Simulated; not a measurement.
# MgSiS3 (model cell, started as cubic perovskite with Si in the octahedra): phonon inputs changed, part 2 of 2

Wanted: the effect of changed and faulty phonon settings on MgSiS3 (model cell, started as cubic perovskite with Si in the octahedra).

DFT LDA, scalar-relativistic, plane waves, PAW; PAW set soft_1.

So far, highest frequency on the path or at a solved wavevector (cm⁻¹): step 3 (phonons on a q mesh) 432.

The structure was built from a prototype and need not be the compound's stable phase.

## (5) Test: a typed displacement of 0.01 Å

The change under test: a typed displacement of 0.01 Å. A short step drowns in force noise and a long one picks up anharmonic terms. Against the base run the input also has finite displacements, to which this key belongs, in place of linear response, in the unit cell.

This step: DFT LDA, scalar-relativistic, plane waves, PAW; PAW set soft_1.

Contents of input.yaml:

```yaml
crystal:
  lattice:
    - [4.4685187904, 0.0, 0.0]
    - [0.0, 4.4685187904, 0.0]
    - [0.0, 0.0, 4.4685187904]
  atoms:
    - { symbol: Mg, position: [0.0, 0.0, 0.0] }
    - { symbol: Si, position: [0.5, 0.5, 0.5] }
    - { symbol: S, position: [0.5, 0.5, 0.0] }
    - { symbol: S, position: [0.5, 0.0, 0.5] }
    - { symbol: S, position: [0.0, 0.5, 0.5] }
kpoints:
  mp_grid: { grid: [8, 8, 8] }
hamiltonian:
  xc: lda
  pseudopotentials: { kind: paw, paw: { folder: soft_1 }, xc_functional: pbe }
scf:
  occupations: { method: methfessel_paxton, width: 0.2 }
output:
  eigenvalues: true
phonons:
  method: fd
  supercell: [1, 1, 1]
  amplitude: 0.01
```

Launch:

```console
$ dft run input.yaml --threads 4 --pin off --max-ram 16384MiB --backend cpu --events-out ev --progress --plain --runs-dir out
```

Numbers of over 12 decimals in the logs are rounded to 6 here.

Log:

```text
[...]
Crystal: 5 atoms, lattice volume = 89.226 Å³
Basis set: ecut = 420 eV, 1743 PW (Γ)
Bands: 21, of which v1, the nominal top of the filled ones, is band 16 counted from 1 (15 counted from 0)
Symmetry: 48 space group operations
k-points: 35 of 512
[...]
SCF iter   1: F=—  HF=-5120.434223 eV  |F-HF|=—  |Δ(HF+E_count)|=         —  Δρ=3.31e-2  dr2=7.39e-1  ethr=3.10e-3  ⟨swp⟩=6.6  Hψ=4283  notcnv=0
[...]
SCF iter   9: F=-5120.259882 eV  HF=-5120.259882 eV  |F-HF|=1.64e-11  |Δ(HF+E_count)|=  1.91e-10  S|Δr|=    0.00e0  Δρ=4.12e-7  dr2=2.00e-10  ethr=3.13e-12  ⟨swp⟩=8.3  Hψ=3492  notcnv=0
SCF 1 converged in 9 iterations: F = -5120.259882 eV  dr2 = 2.00e-10
[...]
Symmetry: 6 space group operations
k-points: 65 of 512 (time reversal used)
[...]
SCF iter   1: F=—  HF=-5120.260034 eV  |F-HF|=—  |Δ(HF+E_count)|=         —  Δρ=6.46e-4  dr2=2.57e-4  ethr=4.83e-7  ⟨swp⟩=2.9  Hψ=8082  notcnv=0  defer=2
eigensolver tolerance schedule calibrated: the retry pair's looser diagonalisation under-reported the residual by θ = 0.40 (0.10/decade); ethr = c·dr2/N_el runs at the constant in force after the calibration composes with the one it found (an armed cap, an earlier calibration), c = 9.2e-2
[...]
SCF iter   2: F=—  HF=-5120.259981 eV  |F-HF|=—  |Δ(HF+E_count)|=   5.24e-5  S|Δr|=    0.00e0  Δρ=3.44e-4  dr2=7.06e-5  ethr=4.83e-7  ⟨swp⟩=2.3  Hψ=2252  notcnv=0  defer=2
[...]
SCF iter   7: F=-5120.259964 eV  HF=-5120.259964 eV  |F-HF|=3.64e-12  |Δ(HF+E_count)|=  2.82e-11  S|Δr|=    0.00e0  Δρ=6.66e-8  dr2=4.62e-12  ethr=1.00e-12  ⟨swp⟩=5.0  Hψ=5194  notcnv=0
SCF 2 converged in 7 iterations: F = -5120.259964 eV  dr2 = 4.62e-12
[...]
SCF iter   6: F=-5120.259694 eV  HF=-5120.259694 eV  |F-HF|=6.37e-12  |Δ(HF+E_count)|=  6.37e-12  S|Δr|=    0.00e0  Δρ=1.05e-7  dr2=1.29e-11  ethr=1.00e-12  ⟨swp⟩=5.4  Hψ=5247  notcnv=0
SCF 3 converged in 6 iterations: F = -5120.259694 eV  dr2 = 1.29e-11
Symmetry: 2 space group operations
k-points: 150 of 512 (time reversal used)
[...]
SCF iter   7: F=-5120.259757 eV  HF=-5120.259757 eV  |F-HF|=9.09e-13  |Δ(HF+E_count)|=  2.69e-10  S|Δr|=    0.00e0  Δρ=1.31e-7  dr2=1.18e-11  ethr=1.00e-12  ⟨swp⟩=4.6  Hψ=14196  notcnv=0
SCF 4 converged in 7 iterations: F = -5120.259757 eV  dr2 = 1.18e-11
SCF converged after 9 iterations
[...]
Free energy (F): -5120.259882 eV
[...]
Internal energy: -5120.262795 eV  (E = F + TS)
E sigma→0 (E₀):  -5120.260610 eV
Entropy (-TS):   0.002912 eV (0.582 meV/atom)
Fermi energy:    7.276201 eV
[...]
--- Band table (eV; the first three rows and the last of 35) ---
  k-point 0: bands = [... 12 lower, 6.0030, 6.0030, 6.1034, 6.1034, 6.1034, 8.4819, 11.3011, 11.3011, ... 1 higher]
  k-point 1: bands = [... 12 lower, 5.7496, 5.7496, 5.8485, 6.0814, 6.0814, 9.0371, 11.3721, 11.7657, ... 1 higher]
  k-point 2: bands = [... 12 lower, 5.1452, 5.4216, 5.5164, 6.1221, 6.1221, 10.0278, 11.5644, 11.8511, ... 1 higher]
  k-point 34: bands = [... 12 lower, 5.2964, 6.6452, 7.8567, 7.8567, 7.8567, 9.8438, 9.8438, 9.8438, ... 1 higher]
--- Phonons: 3 displaced members + reference (amplitude 0.01 Å, Σ member SCF iterations 20) ---
  symmetry images taken by strict's conditions (phonons.symmetry_images: auto; settled by no image being taken that strict refuses)
  ASR residual: 1.352e-3 → 0.000e0 eV/Å²; symmetrization residual: 5.430e-4 eV/Å²
  largest component of a force at the reference: 7.6e-30 eV/Å
  ASR residual per site (eV/Å²): 8.22e-5 9.30e-5 1.35e-3 1.35e-3 1.35e-3
[...]
```

The job ended after 14 s (4 threads of Arm Neoverse V1, shared host; peak memory 0.58 GiB).

Numbers from this step:

| Property | Result |
| --- | --- |
| sum-rule residual before enforcement | 0.001352 eV/Å² |
| lowest optical zone-centre mode | -229.5 cm⁻¹ |

Patterns of degenerate modes are one choice out of their space. Modes at Γ, with each element's share of the kinetic energy (negative means imaginary):

```csv
mode,frequency (cm⁻¹),symmetry,Mg %,Si %,S %
1,-229.5,T2u,0,0,100
2,-229.5,T2u,0,0,100
3,-229.5,T2u,0,0,100
4,-179.1,T1u,57,6,37
5,-179.1,T1u,57,6,37
6,-179.1,T1u,57,6,37
7,-19.6,T1u,27,52,21
8,-19.6,T1u,27,52,22
9,-19.6,T1u,27,52,21
10,0.0,acoustic,16,19,65
11,0.0,acoustic,16,19,65
12,0.0,acoustic,16,19,65
13,409.3,T1u,0,23,77
14,409.3,T1u,0,23,77
15,409.3,T1u,0,23,77
```

With finite displacements and a typed displacement of 0.01 Å in place of linear response, the modes at Γ move by up to 0.2 cm⁻¹.

## (6) Outcome

```yaml
highest_optical_mode_at_the_zone_centre_no_lo_to_term_base: 409 cm⁻¹
lowest_optical_zone_centre_mode_base: -230 cm⁻¹
highest_optical_mode_at_the_zone_centre_no_lo_to_term_a_typed_displacement_of_0p01_a: 409 cm⁻¹
lowest_optical_zone_centre_mode_a_typed_displacement_of_0p01_a: -230 cm⁻¹
```

With Anderson mixing at beta 1.5 the run was refused at the start: mixing far too strong. With finite displacements and a typed displacement of 0.01 Å in place of linear response, the modes at Γ move by up to 0.2 cm⁻¹. The base run itself has imaginary modes: it ran to its end, but the structure is not a minimum. With no gap, or one that is small against the smearing, the frequencies hang on the k mesh and the smearing, most of all near Kohn anomalies. The PAW files were made for PBE and serve the other functionals too. A phonon run warned that its eigensolver left some bands unconverged in a pass. The starting cell was built on a prototype and not taken from a measurement, so the phase need not exist. These are harmonic frequencies at zero temperature: anharmonic shifts, linewidths and thermal expansion are left out.

[Logs are printed without paths, hosts, clocks, repeated set-up lines and the standing remarks that a program may print on its own settings, such as how far it seeks lower states.]

[Hosts, paths, dates, database ids (printed as entryN), source tags and the programs' standing remarks are cut or masked in the printed files.]
